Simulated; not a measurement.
# Si on Hf(0001): change of the work function, part 2 of 4

Aim: the work function of Hf(0001) at several coverages of Si (fcc site), and the dipole that each adsorbate carries.

Plane-wave DFT, PBE, built-in PAW.

So far, work function, upper face (eV): step 2 (the clean slab) 4.33.

## (3) Adsorbate added, k-mesh 4×4×1, coverage 0.111 ML

System of this step: Si/Hf(0001). The cell holds 37 atoms: 36 Hf and 1 Si. Its edges and angles: a = 9.600 Å, b = 9.600 Å, c = 27.845 Å, α = 90.0°, β = 90.0°, γ = 60.0°. Vacuum lies along c.

The clean slab as it ended is repeated in the plane and the adsorbate is set on one face; the cell's size fixes the coverage, and the k-mesh shrinks with it to keep the sampling density about even. Adsorbate and upper layers relax, since the dipole depends on the height.

Contents of input.yaml:

```yaml
crystal:
  lattice:
    - [9.6, 0.0, 0.0]
    - [4.8, 8.3138438763, 0.0]
    - [0.0, 0.0, 27.8446453161]
  atoms:
    - { symbol: Hf, position: [0.2222222222, 0.2222222222, 0.32322193] }
    - { symbol: Hf, position: [0.0, 0.0, 0.4141263021] }
    - { symbol: Hf, position: [0.2222222222, 0.2222222222, 0.5089239925] }
    - { symbol: Hf, position: [0.0, 0.0, 0.5943769855] }
    - { symbol: Hf, position: [0.2222222222, 0.5555555556, 0.32322193] }
    - { symbol: Hf, position: [0.0, 0.3333333333, 0.4141263021] }
    - { symbol: Hf, position: [0.2222222222, 0.5555555556, 0.5089239925] }
    - { symbol: Hf, position: [0.0, 0.3333333333, 0.5943769855] }
    - { symbol: Hf, position: [0.2222222222, 0.8888888889, 0.32322193] }
    - { symbol: Hf, position: [0.0, 0.6666666667, 0.4141263021] }
    - { symbol: Hf, position: [0.2222222222, 0.8888888889, 0.5089239925] }
    - { symbol: Hf, position: [0.0, 0.6666666667, 0.5943769855] }
    - { symbol: Hf, position: [0.5555555556, 0.2222222222, 0.32322193] }
    - { symbol: Hf, position: [0.3333333333, 0.0, 0.4141263021] }
    - { symbol: Hf, position: [0.5555555556, 0.2222222222, 0.5089239925] }
    - { symbol: Hf, position: [0.3333333333, 0.0, 0.5943769855] }
    - { symbol: Hf, position: [0.5555555556, 0.5555555556, 0.32322193] }
    - { symbol: Hf, position: [0.3333333333, 0.3333333333, 0.4141263021] }
    - { symbol: Hf, position: [0.5555555556, 0.5555555556, 0.5089239925] }
    - { symbol: Hf, position: [0.3333333333, 0.3333333333, 0.5943769855] }
    - { symbol: Hf, position: [0.5555555556, 0.8888888889, 0.32322193] }
    - { symbol: Hf, position: [0.3333333333, 0.6666666667, 0.4141263021] }
    - { symbol: Hf, position: [0.5555555556, 0.8888888889, 0.5089239925] }
    - { symbol: Hf, position: [0.3333333333, 0.6666666667, 0.5943769855] }
    - { symbol: Hf, position: [0.8888888889, 0.2222222222, 0.32322193] }
    - { symbol: Hf, position: [0.6666666667, 0.0, 0.4141263021] }
    - { symbol: Hf, position: [0.8888888889, 0.2222222222, 0.5089239925] }
    - { symbol: Hf, position: [0.6666666667, 0.0, 0.5943769855] }
    - { symbol: Hf, position: [0.8888888889, 0.5555555556, 0.32322193] }
    - { symbol: Hf, position: [0.6666666667, 0.3333333333, 0.4141263021] }
    - { symbol: Hf, position: [0.8888888889, 0.5555555556, 0.5089239925] }
    - { symbol: Hf, position: [0.6666666667, 0.3333333333, 0.5943769855] }
    - { symbol: Hf, position: [0.8888888889, 0.8888888889, 0.32322193] }
    - { symbol: Hf, position: [0.6666666667, 0.6666666667, 0.4141263021] }
    - { symbol: Hf, position: [0.8888888889, 0.8888888889, 0.5089239925] }
    - { symbol: Hf, position: [0.6666666667, 0.6666666667, 0.5943769855] }
    - { symbol: Si, position: [0.1111111111, 0.1111111111, 0.67677807] }
kpoints:
  mp_grid: { grid: [4, 4, 1] }
hamiltonian:
  xc: pbe
scf:
  occupations: { method: fermi_dirac, width: 0.1 }
  convergence: { dr2_threshold: 1.0e-08 }
efield:
  axis: 3
  dipole_correction: true
  ramp_position: 0.97
  ramp_width: 0.06
relax:
  f_tol: 0.02
  max_steps: 60
  constraints:
    - { sites: [0, 1, 4, 5, 8, 9, 12, 13, 16, 17, 20, 21, 24, 25, 28, 29, 32, 33] }
output:
  write_potential: true
  write_density: true
  volumetric_format: npy
```

Launch:

```sh
> dft run input.yaml --threads 4 --pin off --max-ram 16384MiB --backend cpu --events-out ev --progress --plain --runs-dir out
```

Numbers of over 12 decimals in the logs are rounded to 6 here.

The program printed:

```text
[...]
Crystal: 37 atoms, lattice volume = 2222.362 Å³
Basis set: ecut = 420 eV, 43323 PW (Γ), exchange–correlation on 144×144×384 points (8 copies of the dense FFT grid, shifted against one another)
Bands: 564, of which v1, the nominal top of the filled ones, is band 470 counted from 1 (469 counted from 0)
Symmetry: 6 space group operations
[...]
k-points: 4 of 16 (time reversal used)
[...]
SCF iter   1: F=—  HF=-566588.108447 eV  |F-HF|=—  |Δ(HF+E_count)|=         —  Δρ=6.01e-3  dr2=1.79e1  ethr=1.77e-3  p=-0.210 e·Å  D=-1.71e-2 V/Å  ΔV_dip=0.48 eV  dr2_dipole=2.88e-1  V_vac-E_F(+/−)=4.92/4.45 eV  ⟨swp⟩=12.0  Hψ=7771  notcnv=0  defer=30
[...]
SCF iter  12: F=-566587.596822 eV  HF=-566587.596822 eV  |F-HF|=1.51e-8  |Δ(HF+E_count)|=   1.56e-8  Δρ=2.31e-7  dr2=2.36e-9  ethr=1.06e-12  p=-0.119 e·Å  D=-9.71e-3 V/Å  ΔV_dip=0.27 eV  dr2_dipole=1.75e-11  V_vac-E_F(+/−)=4.64/4.37 eV  ⟨swp⟩=13.2  Hψ=21691  notcnv=0
SCF 1 converged in 12 iterations: F = -566587.596822 eV  dr2 = 2.36e-9
[...]
relax step   1: F+E_penalty+E_count = -566587.59682211 eV  Δ(F+E_penalty+E_count) = +0.000e0 eV  max|allowed force component| = 1.793e0 eV/Å  Δτ_max = 0.0000 Å  (12 SCF iters, accepted)
[...]
SCF iter  10: F=-566587.972134 eV  HF=-566587.972134 eV  |F-HF|=1.82e-8  |Δ(HF+E_count)|=   1.19e-7  Δρ=4.24e-7  dr2=9.53e-9  ethr=1.06e-12  p=-0.098 e·Å  D=-7.99e-3 V/Å  ΔV_dip=0.22 eV  dr2_dipole=4.64e-10  V_vac-E_F(+/−)=4.59/4.37 eV  ⟨swp⟩=13.0  Hψ=21807  notcnv=0
SCF 2 converged in 10 iterations: F = -566587.972134 eV  dr2 = 9.53e-9
[...]
relax step   2: F+E_penalty+E_count = -566587.97213381 eV  Δ(F+E_penalty+E_count) = -3.753e-1 eV  max|allowed force component| = 8.283e-1 eV/Å  Δτ_max = 0.1948 Å  (10 SCF iters, accepted)
SCF iter   1: F=—  HF=-566588.097891 eV  |F-HF|=—  |Δ(HF+E_count)|=         —  Δρ=1.83e-3  dr2=1.09e0  ethr=7.28e-4  p=-0.098 e·Å  D=-7.99e-3 V/Å  ΔV_dip=0.22 eV  dr2_dipole=3.32e-1  V_vac-E_F(+/−)=4.60/4.38 eV  ⟨swp⟩=4.5  Hψ=3338  notcnv=0  defer=60
[...]
SCF iter  10: F=-566588.047480 eV  HF=-566588.047480 eV  |F-HF|=1.14e-8  |Δ(HF+E_count)|=   5.09e-8  Δρ=3.50e-7  dr2=5.14e-9  ethr=1.06e-12  p=-0.077 e·Å  D=-6.29e-3 V/Å  ΔV_dip=0.18 eV  dr2_dipole=5.78e-10  V_vac-E_F(+/−)=4.54/4.37 eV  ⟨swp⟩=12.8  Hψ=21809  notcnv=0
SCF 3 converged in 10 iterations: F = -566588.047480 eV  dr2 = 5.14e-9
relax step   3: F+E_penalty+E_count = -566588.04747952 eV  Δ(F+E_penalty+E_count) = -7.535e-2 eV  max|allowed force component| = 2.983e-1 eV/Å  Δτ_max = 0.1989 Å  (10 SCF iters, accepted)
[...]
relax step   4: F+E_penalty+E_count = -566588.06663403 eV  Δ(F+E_penalty+E_count) = -1.915e-2 eV  max|allowed force component| = 2.946e-2 eV/Å  Δτ_max = 0.0407 Å  (10 SCF iters, accepted)
SCF iter   1: F=—  HF=-566588.067281 eV  |F-HF|=—  |Δ(HF+E_count)|=         —  Δρ=1.65e-4  dr2=2.33e-3  ethr=3.16e-6  p=-0.081 e·Å  D=-6.58e-3 V/Å  ΔV_dip=0.18 eV  dr2_dipole=4.33e-5  V_vac-E_F(+/−)=4.55/4.37 eV  ⟨swp⟩=3.5  Hψ=2708  notcnv=0  defer=58
[...]
SCF iter   8: F=-566588.067232 eV  HF=-566588.067232 eV  |F-HF|=1.30e-8  |Δ(HF+E_count)|=   3.34e-8  Δρ=2.54e-7  dr2=2.25e-9  ethr=1.06e-12  p=-0.080 e·Å  D=-6.50e-3 V/Å  ΔV_dip=0.18 eV  dr2_dipole=2.74e-13  V_vac-E_F(+/−)=4.55/4.37 eV  ⟨swp⟩=12.0  Hψ=20527  notcnv=0
SCF 5 converged in 8 iterations: F = -566588.067232 eV  dr2 = 2.25e-9
relax step   5: F+E_penalty+E_count = -566588.06723203 eV  Δ(F+E_penalty+E_count) = -5.980e-4 eV  max|allowed force component| = 1.157e-2 eV/Å  Δτ_max = 0.0060 Å  (8 SCF iters, accepted)
NSCF: frozen V_eff on 4 k-points
[...]
SCF converged after 8 iterations
Free energy (F): -566588.067232 eV
[...]
Internal energy: -566586.313761 eV  (E = F + TS)
E sigma→0 (E₀):  -566587.190497 eV
Entropy (-TS):   -1.753471 eV (-47.391 meV/atom)
Fermi energy:    4.557696 eV
Dipole field:    D = -0.006501 V/Å  (p = -0.079842 e·Å, saw-weighted, corrected)
Work function:   Φ+ = 4.5502 eV   Φ− = 4.3692 eV
[...]
--- Forces (eV/Å), atoms counted from 1 ---
  atom   1  Hf    -0.00381805    -0.00220435     0.62876409
  atom   2  Hf     0.00010426     0.00006019    -0.61811216
  atom   3  Hf     0.00015608     0.00009011    -0.00292033
  atom   4  Hf     0.00173778     0.00100331     0.00031450
  atom   5  Hf    -0.01761285     0.01016878     0.67636211
  atom   6  Hf    -0.00000000    -0.00012039    -0.61811216
  atom   7  Hf    -0.00152233     0.00087892     0.00226702
  atom   8  Hf    -0.00000000    -0.00200662     0.00031450
  atom   9  Hf     0.00000000     0.00440870     0.62876409
  atom  10  Hf     0.04731025    -0.02731458    -0.70842549
  atom  11  Hf    -0.00000000    -0.00018023    -0.00292033
  atom  12  Hf    -0.01002415     0.00578745    -0.00115193
  atom  13  Hf     0.00000000    -0.02033757     0.67636211
  atom  14  Hf    -0.00010426     0.00006019    -0.61811216
  atom  15  Hf    -0.00000000    -0.00175784     0.00226702
  atom  16  Hf    -0.00173778     0.00100331     0.00031450
  atom  17  Hf     0.01761285     0.01016878     0.67636211
  atom  18  Hf     0.01837965     0.01061150    -0.60092097
  atom  19  Hf     0.00152233     0.00087892     0.00226702
  atom  20  Hf    -0.00510615    -0.00294804     0.00057056
  atom  21  Hf    -0.00397103     0.00229267     0.62246054
  atom  22  Hf    -0.00000000    -0.02122299    -0.60092097
  atom  23  Hf     0.00216863    -0.00125206     0.00252503
  atom  24  Hf     0.00000000     0.00589608     0.00057056
  atom  25  Hf     0.00381805    -0.00220435     0.62876409
  atom  26  Hf    -0.00000000     0.05462917    -0.70842549
  atom  27  Hf    -0.00015608     0.00009011    -0.00292033
  atom  28  Hf    -0.00000000    -0.01157490    -0.00115193
  atom  29  Hf     0.00000000    -0.00458535     0.62246054
  atom  30  Hf    -0.01837965     0.01061150    -0.60092097
  atom  31  Hf     0.00000000     0.00250412     0.00252503
  atom  32  Hf     0.00510615    -0.00294804     0.00057056
  atom  33  Hf     0.00397103     0.00229267     0.62246054
  atom  34  Hf    -0.04731025    -0.02731458    -0.70842549
  atom  35  Hf    -0.00216863    -0.00125206     0.00252503
  atom  36  Hf     0.01002415     0.00578745    -0.00115193
  atom  37  Si     0.00000000     0.00000000    -0.00518201
  max |Σ_I F_I| component: 1.69e-5 eV/Å
--- Band table (eV) ---
  k-point 0: bands = [... 466 lower, 4.5359, 4.5359, 4.5467, 4.5775, 4.5775, 4.6151, 4.6160, 4.6160, ... 90 higher]
  k-point 1: bands = [... 466 lower, 4.4251, 4.4730, 4.5233, 4.5276, 4.5731, 4.5872, 4.6144, 4.6437, ... 90 higher]
  k-point 2: bands = [... 466 lower, 4.4237, 4.4721, 4.5038, 4.5482, 4.5709, 4.6047, 4.6478, 4.7301, ... 90 higher]
  k-point 3: bands = [... 466 lower, 4.4239, 4.4912, 4.5090, 4.5336, 4.6145, 4.6303, 4.6336, 4.6871, ... 90 higher]
--- Relaxed structure (5 steps of the walk, 5 accepted, 0 SCFs on fresh bases) ---
  F+E_penalty+E_count = -566588.06723203 eV   max|allowed force component| = 1.157e-2 eV/Å
  atoms:
    - { symbol: Hf, position: [0.222222, 0.222222, 0.32322193] }
    - { symbol: Hf, position: [1.1111101403313754e-11, 1.1111101403313758e-11, 0.4141263021] }
    - { symbol: Hf, position: [0.223179, 0.223179, 0.508732] }
    - { symbol: Hf, position: [-0.001571, -0.001571, 0.594577] }
    - { symbol: Hf, position: [0.222222, 0.555556, 0.32322193] }
    - { symbol: Hf, position: [1.1111112030448567e-11, 0.333333, 0.4141263021] }
    - { symbol: Hf, position: [0.222278, 0.555528, 0.509975] }
    - { symbol: Hf, position: [-0.001571, 0.336475, 0.594577] }
    - { symbol: Hf, position: [0.222222, 0.888889, 0.32322193] }
    - { symbol: Hf, position: [-2.2222224060897133e-11, 0.666667, 0.4141263021] }
    - { symbol: Hf, position: [0.223179, 0.886975, 0.508732] }
    - { symbol: Hf, position: [-0.00229825, 0.667816, 0.594582] }
    - { symbol: Hf, position: [0.555556, 0.222222, 0.32322193] }
    - { symbol: Hf, position: [0.333333, 1.1111101403313758e-11, 0.4141263021] }
    - { symbol: Hf, position: [0.555528, 0.222278, 0.509975] }
    - { symbol: Hf, position: [0.336475, -0.001571, 0.594577] }
    - { symbol: Hf, position: [0.555556, 0.555556, 0.32322193] }
    - { symbol: Hf, position: [0.333333, 0.333333, 0.4141263021] }
    - { symbol: Hf, position: [0.555528, 0.555528, 0.509975] }
    - { symbol: Hf, position: [0.332598, 0.332598, 0.596731] }
    - { symbol: Hf, position: [0.555556, 0.888889, 0.32322193] }
    - { symbol: Hf, position: [0.333333, 0.666667, 0.4141263021] }
    - { symbol: Hf, position: [0.558098, 0.887618, 0.507591] }
    - { symbol: Hf, position: [0.332598, 0.668138, 0.596731] }
    - { symbol: Hf, position: [0.888889, 0.222222, 0.32322193] }
    - { symbol: Hf, position: [0.666667, -2.2222234688031943e-11, 0.4141263021] }
    - { symbol: Hf, position: [0.886975, 0.223179, 0.508732] }
    - { symbol: Hf, position: [0.667816, -0.00229825, 0.594582] }
    - { symbol: Hf, position: [0.888889, 0.555556, 0.32322193] }
    - { symbol: Hf, position: [0.666667, 0.333333, 0.4141263021] }
    - { symbol: Hf, position: [0.887618, 0.558098, 0.507591] }
    - { symbol: Hf, position: [0.668138, 0.332598, 0.596731] }
    - { symbol: Hf, position: [0.888889, 0.888889, 0.32322193] }
    - { symbol: Hf, position: [0.666667, 0.666667, 0.4141263021] }
    - { symbol: Hf, position: [0.887618, 0.887618, 0.507591] }
    - { symbol: Hf, position: [0.667816, 0.667816, 0.594582] }
    - { symbol: Si, position: [0.111111, 0.111111, 0.661761] }
```

It took 26 min on 4 threads of Arm Neoverse V1, shared host; peak memory 9.2 GiB; 1.7 h of CPU time.

The steps of the relaxation:

```
step  energy less that of the first step (eV)  largest force component (eV/Å)
   1                                   0.0000                          1.7935
   2                                  -0.3753                          0.8283
   3                                  -0.4507                          0.2983
   4                                  -0.4698                          0.0295
   5                                  -0.4704                          0.0116
```

Forces are held to the 6 operations that the run works with; a distortion that breaks them can't arise in this run.

The atoms that moved most (Å):

```
atom      dx      dy      dz  length
Si37   0.000   0.000  -0.418   0.418
Hf20  -0.011  -0.006   0.066   0.067
Hf32   0.011  -0.006   0.066   0.067
Hf24   0.000   0.012   0.066   0.067
Hf31   0.000   0.021  -0.037   0.043
Hf35  -0.018  -0.011  -0.037   0.043
Hf23   0.018  -0.011  -0.037   0.043
Hf15   0.000   0.000   0.029   0.029
```

Final coordinates:

```xyz
37
Lattice="9.6000 0.0000 0.0000 4.8000 8.3138 0.0000 0.0000 0.0000 27.8446" Properties=species:S:1:pos:R:3
Hf    3.2000    1.8475    9.0000
Hf    0.0000    0.0000   11.5312
Hf    3.2138    1.8555   14.1655
Hf   -0.0226   -0.0131   16.5558
Hf    4.8000    4.6188    9.0000
Hf    1.6000    2.7713   11.5312
Hf    4.8004    4.6186   14.2001
Hf    1.6000    2.7974   16.5558
Hf    6.4000    7.3901    9.0000
Hf    3.2000    5.5426   11.5312
Hf    6.4000    7.3742   14.1655
Hf    3.1835    5.5521   16.5559
Hf    6.4000    1.8475    9.0000
Hf    3.2000    0.0000   11.5312
Hf    6.4000    1.8480   14.2001
Hf    3.2226   -0.0131   16.5558
Hf    8.0000    4.6188    9.0000
Hf    4.8000    2.7713   11.5312
Hf    7.9996    4.6186   14.2001
Hf    4.7894    2.7652   16.6158
Hf    9.6000    7.3901    9.0000
Hf    6.4000    5.5426   11.5312
Hf    9.6183    7.3795   14.1337
Hf    6.4000    5.5548   16.6158
Hf    9.6000    1.8475    9.0000
Hf    6.4000    0.0000   11.5312
Hf    9.5862    1.8555   14.1655
Hf    6.4000   -0.0191   16.5559
Hf   11.2000    4.6188    9.0000
Hf    8.0000    2.7713   11.5312
Hf   11.2000    4.6399   14.1337
Hf    8.0106    2.7652   16.6158
Hf   12.8000    7.3901    9.0000
Hf    9.6000    5.5426   11.5312
Hf   12.7817    7.3795   14.1337
Hf    9.6165    5.5521   16.5559
Si    1.6000    0.9238   18.4265
```

Numbers from this step:

| Quantity | Value |
| --- | --- |
| energy at zero smearing | -566587.1905 eV |
| work function, upper face | 4.550 eV |
| work function, lower face | 4.369 eV |
| dipole along the normal | -0.07984 e·Å |
| step between the vacuum levels | 0.1810 eV |

Running mean over 2.5312 Å of the planar mean; the ramp of the sawtooth is left out. Table of electron's electrostatic potential energy less the Fermi level by z:

```
z (Å)  electron's electrostatic potential energy less the Fermi level (eV)
    4                                                                 4.37
    5                                                                 4.34
    6                                                                 4.11
    7                                                                 2.30
    8                                                                -4.05
    9                                                                -7.41
   10                                                                -7.30
   11                                                                -7.26
   12                                                                -7.08
   13                                                                -6.71
   14                                                                -7.23
   15                                                                -7.91
   16                                                                -7.82
   17                                                                -7.01
   18                                                                -1.76
   19                                                                 2.84
   20                                                                 4.15
   21                                                                 4.51
   22                                                                 4.55
   23                                                                 4.55
   24                                                                 4.55
```

The relaxation took 5 steps and lowered the energy by 0.47 eV; the largest force on the free atoms ends at 0.012 eV/Å.

The covered face has 4.55 eV, +0.22 eV against the clean one; the bare back face has moved by -0.01 eV, a measure of how thin the slab is.

(Continued in part 3 of 4.)

[Logs are printed without paths, hosts, clocks, repeated set-up lines and the standing remarks that a program may print on its own settings, such as how far it seeks lower states.]

[Hosts, paths, dates, database ids (printed as entryN), source tags and the programs' standing remarks are cut or masked in the printed files.]

[Maps of the electrostatic potential energy from the program leave out the sawtooth potential of an applied field or a dipole correction, so their vacuum need not be flat; planar profiles and work functions include it.]
